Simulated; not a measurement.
# Is ScZnSn in the AlB2 type a stable metal?, part 3 of 3

Question: is the lattice of ScZnSn in the AlB2 type stable, and if so, what are its coupling constant and resistivity?

DFT PBEsol, scalar-relativistic, plane waves, PAW; PAW set soft_1.

So far, lowest on path (cm⁻¹): step 5 (phonons: q 2×2×2, k 4×4×6) -92.1. The relaxed cell has a = 4.519, c = 3.279 Å (conventional setting).

The structure was built from a prototype and need not be the compound's stable phase.

## 7. Coupling and resistivity: q 3×3×2, k 6×6×6, scattering 8×8×12

Phonons, couplings and the Boltzmann equation in one run.

Contents of input.yaml:

```yaml
crystal:
  lattice:
    - [4.5194335873, 0.0, 0.0]
    - [-2.2597167936, 3.9139442973, 0.0]
    - [0.0, 0.0, 3.2792490546]
  atoms:
    - { symbol: Sc, position: [0.0, 0.0, 0.0] }
    - { symbol: Sn, position: [0.3333333333, 0.6666666667, 0.5] }
    - { symbol: Zn, position: [0.6666666667, 0.3333333333, 0.5] }
kpoints:
  mp_grid: { grid: [6, 6, 6] }
hamiltonian:
  xc: pbesol
  pseudopotentials: { kind: paw, paw: { folder: soft_1 }, xc_functional: pbe }
scf:
  occupations: { method: methfessel_paxton, width: 0.2 }
output:
  eigenvalues: true
phonons:
  method: dfpt
  qmesh: [3, 3, 2]
  temperatures: { t_max: 1000, t_step: 50 }
  qpath:
    path:
      - [[0.0, 0.0, 0.0], [0.5, 0.0, 0.0], [0.33333333, 0.33333333, 0.0], [0.0, 0.0, 0.0], [0.0, 0.0, 0.5], [0.5, 0.0, 0.5], [0.33333333, 0.33333333, 0.5], [0.0, 0.0, 0.5]]
      - [[0.5, 0.0, 0.5], [0.5, 0.0, 0.0]]
      - [[0.33333333, 0.33333333, 0.5], [0.33333333, 0.33333333, 0.0]]
    npoints: 10
  electrical_resistivity:
    mesh: [8, 8, 12]
    temperatures: [20.0, 50.0, 77.0, 100.0, 150.0, 200.0, 300.0, 400.0, 600.0, 800.0]
```

The run is started by

```bash
dft run input.yaml --threads 4 --pin off --max-ram 12288MiB --backend cpu --events-out ev --progress --plain --runs-dir out
```

The program printed:

```text
[the first part of the log is left out]
  E_vxc        = -240.121406  (∫ρ·V_xc dr)
  E_paw        = -7121.915837  (= ΣΔE_a)
  E_vpaw       = -914.355545  (= ΣTr[D̂ρ^β])
  E_aug_tail   = 0.000093  (compensation charges beyond the density's cutoff)
  E_ewald      = -3521.253982
  E_core_change = 1.211221  (= ΣΔE_core)
  E_smearing   = -0.000914  (= −TS)
  E_closure    = 0.000000  (closes the sum)
  Σ components = -11343.413856   (vs F -11343.413856, Δ=0.00e0)
--- Band table (eV; the first three rows and the last of 28) ---
  k-point 0: bands = ["-37.1366", "-15.9243", "-15.9243", "-15.7070", "-9.2542", "-9.1466", "-9.1466", "-9.1097", "-9.1097", "1.5502", "4.4896", "4.4896", "4.6733", "4.8352", "4.8352", "10.0320", "10.0320", "11.5953", "12.2183", "14.3277", "14.3277", "14.6497", "14.6497"]
  k-point 1: bands = ["-37.1317", "-15.9179", "-15.9179", "-15.7629", "-9.2068", "-9.1470", "-9.1470", "-9.1256", "-9.1256", "1.9253", "4.4936", "4.4936", "4.7584", "4.7957", "4.7957", "10.4239", "10.4239", "11.5264", "12.1475", "13.2291", "13.2291", "14.0522", "16.0059"]
  k-point 2: bands = ["-37.1217", "-15.9051", "-15.9051", "-15.8731", "-9.1593", "-9.1593", "-9.1458", "-9.1458", "-9.1115", "2.9177", "4.5024", "4.5024", "4.7199", "4.7199", "5.0218", "8.9137", "11.4836", "11.4836", "12.4538", "12.4538", "13.1689", "14.9282", "15.0295"]
  k-point 27: bands = ["-37.1162", "-15.9236", "-15.9080", "-15.9053", "-9.1815", "-9.1717", "-9.1433", "-9.1376", "-9.0559", "4.2284", "4.6162", "4.6673", "4.6701", "4.7737", "5.8656", "7.6110", "8.9843", "9.6572", "10.8557", "13.5701", "14.4433", "14.6878", "14.8671"]
--- Phonons (Γ-DFPT): 6 representative perturbations + reference (Σ response iterations 24) ---
  ASR residual: 4.819e-5 → 0.000e0 eV/Å²; symmetrization residual: 2.660e-7 eV/Å²
  ASR residual per site (eV/Å²): 7.14e-6 2.78e-5 4.82e-5
  Γ frequencies (cm⁻¹): -10.05 0.00 0.00 0.00 155.79 183.12 183.12 207.66 207.66
--- Phonons (arbitrary-q DFPT): 6 irreducible q on the 3×3×2 mesh ---
  q = [0.0000, 0.0000, 0.0000] (star 1, of the zone-centre solve; hermiticity 5.98e-8, symmetrization 1.80e-10): -10.05 -0.00 -0.00 0.00 155.79 183.12 183.12 207.66 207.66
  q = [0.0000, 0.0000, -0.5000] (star 1, 6 solved perturbations in 240 linear systems a pass and spin channel, the states on 52 of 216 k-point pairs; hermiticity 6.09e-8, symmetrization 1.45e-9): -80.39 95.62 95.62 127.45 183.62 183.62 206.63 206.63 213.04
  q = [0.0000, 0.3333, 0.0000] (star 6, 9 solved perturbations on 84 of 216 k-point pairs; hermiticity 5.39e-8, symmetrization 1.47e-10): 41.28 56.21 60.48 112.25 147.43 153.77 169.76 204.53 229.97
  q = [0.0000, 0.3333, -0.5000] (star 6, 9 solved perturbations on 84 of 216 k-point pairs; hermiticity 1.38e-7, symmetrization 9.87e-11): -74.83 84.66 86.37 115.48 185.65 186.20 186.83 209.86 228.91
  q = [0.3333, 0.3333, 0.0000] (star 2, 6 solved perturbations in 372 linear systems a pass and spin channel, the states on 84 of 216 k-point pairs; hermiticity 6.99e-8, symmetrization 1.53e-8): 50.08 66.40 74.53 108.94 140.06 175.23 181.67 187.15 221.28
  q = [0.3333, 0.3333, -0.5000] (star 2, 6 solved perturbations in 372 linear systems a pass and spin channel, the states on 84 of 216 k-point pairs; hermiticity 8.97e-8, symmetrization 1.56e-8): -64.38 65.30 68.18 148.23 148.97 179.82 181.29 191.13 241.24
  sum rule: each row above includes the acoustic sum rule's correction from the zone centre's row sums; it moved no ω² by more than (0.45 cm⁻¹)²
  mesh force constants: q→R imaginary residual 0.00e0; ASR residual 4.819e-5 → 0.000e0 eV/Å²; symmetrization residual 8.882e-15 eV/Å²
  interpolated dispersion: 93 rows × 9 modes
  density of states and harmonic sums: on the 18×18×20 q-mesh, interpolated from the force constants of a 3×3×2 supercell (no non-analytic term)
  largest difference from the sums on the solved wave vectors: F 2.05e-2 eV, S 2.37e-5 and C_V 3.73e-6 eV/K
  zero-point energy: 0.075181 eV/cell   skipped modes (ω ≤ 0): 281, of them read as no rigid motion or as one in doubt: 278 (6.847e-1 modes/cell left out, lowest -80.53 cm⁻¹)   left out of the sums: 7.61e-2 of the cell's modes: C_V's classical limit lies that fraction below 3 k_B per atom; for a crystal, a wire or a layer, F and S can be off by more, and a phonons.interpolated_qmesh denser along its periods is the remedy for the sampling
Error: electrical resistivity: the mode of lowest frequency at the wavevector [0.0000, 0.1250, -0.5000] is imaginary, -80.51 cm⁻¹ (written negative): the force constants describe an unstable lattice; relax the structure, enlarge phonons.supercell (under dfpt, kpoints.mp_grid), or, with a block electrical_resistivity or superconductivity, name a file of force constants under which the crystal is stable (phonons.electron_phonon_force_constants)
The harmonic force constants that this run solved are whole in <dir>
```

Elapsed: 1.8 min, on 4 threads of Arm Neoverse V2, shared host; peak memory 0.71 GiB.

The run ended with an error.

The program's message: “electrical resistivity: the mode of lowest frequency at the wavevector [0.0000, 0.1250, -0.5000] is imaginary, -80.51 cm⁻¹ (written negative): the force constants describe an unstable lattice; relax t …”

The run stops because a mode is imaginary on the scattering mesh, where no scattering rate is defined; denser k meshes, other smearings and, between solved wavevectors, finer q meshes show whether the instability is real.

## 8. Outcome

| Property | Result |
| --- | --- |
| phonon run of the rows without a label of their own | PBEsol, q 3×3×2, k 6×6×6 |
| softest mode on the q mesh | -80.4 cm⁻¹ at q = (0, 0, 0.5) |
| highest frequency, solved or plainly interpolated | 241 cm⁻¹ |

**Reading.** The lattice is dynamically unstable at this level: a mode at q = (0, 0, 0.5) is imaginary, 80.4i cm⁻¹, so no harmonic coupling constant or resistivity is defined for this structure. These meshes are coarse, and single modes of a metal can move by tens of cm⁻¹ with the k mesh. The phonon runs are not spin-polarised. The PAW files were made for PBE; under other functionals the run regenerates their frozen core. The structure was built by hand as an ordered model, and its stability against other phases was not tested.

[Logs are printed without paths, hosts, clocks, repeated set-up lines and the standing remarks that a program may print on its own settings, such as how far it seeks lower states.]

[Hosts, paths, dates, database ids (printed as entryN), source tags and the programs' standing remarks are cut or masked in the printed files.]
